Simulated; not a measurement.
**Ga1-xAlxAs: energy of mixing**

What does it cost to mix the two end members?

Calculated with an electronic-structure code, PBEsol, PAW files of the set soft_1, cutoff 600 eV, Fermi–Dirac smearing 0.02 eV, k-mesh 4×4×4, no spin polarisation, no spin-orbit coupling.

Each composition is one ordered cell of the zinc blende structure with 8 sites to fill (x is the share of Al on the Ga sites), chosen so that its near-neighbour pairs are as close to random as the cell allows, with cell and atoms relaxed. The cell at x = 0.125: a = 8.0065 Å, b = 8.0065 Å, c = 8.0065 Å, α = 60.00°, β = 60.00°, γ = 60.00°.

| x | formula | space group | mixing energy for each mixed site (meV) |
| --- | --- | --- | --- |
| 0 | GaAs | F-43m | 0.0 |
| 0.125 | AlGa7As8 | F-43m | 3.2 |
| 0.25 | AlGa3As4 | Amm2 | 5.4 |
| 0.5 | AlGaAs2 | Ima2 | 7.4 |
| 0.625 | Al5Ga3As8 | R3m | 6.4 |
| 0.75 | Al3GaAs4 | Amm2 | 5.3 |
| 0.875 | Al7GaAs8 | F-43m | 3.1 |
| 1 | AlAs | F-43m | 0.0 |

**Question.** Fit the trend and give the value at x = 0.375, a row left out above.

The law is y = (1 − x) y0 + x y1 − b x(1 − x). With w = x(1 − x) and δ the distance of each inner row from the straight line, b = −Σδw/Σw².

```
    x       w    δ
0.125  0.1094  3.2
 0.25  0.1875  5.4
  0.5  0.2500  7.4
0.625  0.2344  6.4
 0.75  0.1875  5.3
0.875  0.1094  3.1
```

Σδw = 6.045 and Σw² = 0.2117, so b = −29 meV. At x = 0.375 the law gives 6.7 meV. The run itself gives 6.4 meV, so the estimate misses by 0.3 meV; the fitted rows themselves lie up to 0.3 meV off the law.

The interaction parameter of a regular solution is Ω = −b = 29 meV for each mixed site. It is positive, and Ω/2k_B = 166 K is the top of the miscibility gap in that model, a rough figure that leaves out vibrations, ordering and substrate strain.

One small ordered cell stands for each composition, so a random alloy may differ.

Measured cost of this study's runs, whether or not they are used above (cell relaxation and bands, PBEsol, 16 atoms, k-mesh 4×4×4, cutoff 600 eV), on shared hosts:

| formula | hardware | wall time |
| --- | --- | --- |
| GaAs | 4 threads of Intel Xeon Platinum 8375C at 2.90GHz (Ice Lake) | 89 s |
| AlGa7As8 | 4 threads of Intel Xeon Platinum 8581C at 2.30GHz (Emerald Rapids) | 68 s |
| AlGa3As4 | 4 threads of Arm Neoverse V1 | 3.8 min |
| Al3Ga5As8 | 4 threads of Arm Neoverse V1 | 3.6 min |
| AlGaAs2 | 4 threads of Intel Xeon at 2.80GHz (Skylake/Cascade Lake) | 2.6 min |
| Al5Ga3As8 | 4 threads of AMD EPYC 9B14 (Zen 4) | 77 s |
| Al3GaAs4 | 4 threads of Arm Neoverse N1 | 5.4 min |
| Al7GaAs8 | 4 threads of Intel Xeon Platinum 8581C at 2.10GHz (Emerald Rapids) | 41 s |
| AlAs | 4 threads of Arm Neoverse N1 | 2.1 min |

[Logs are printed without paths, hosts, clocks, repeated set-up lines and the standing remarks that a program may print on its own settings, such as how far it seeks lower states.]
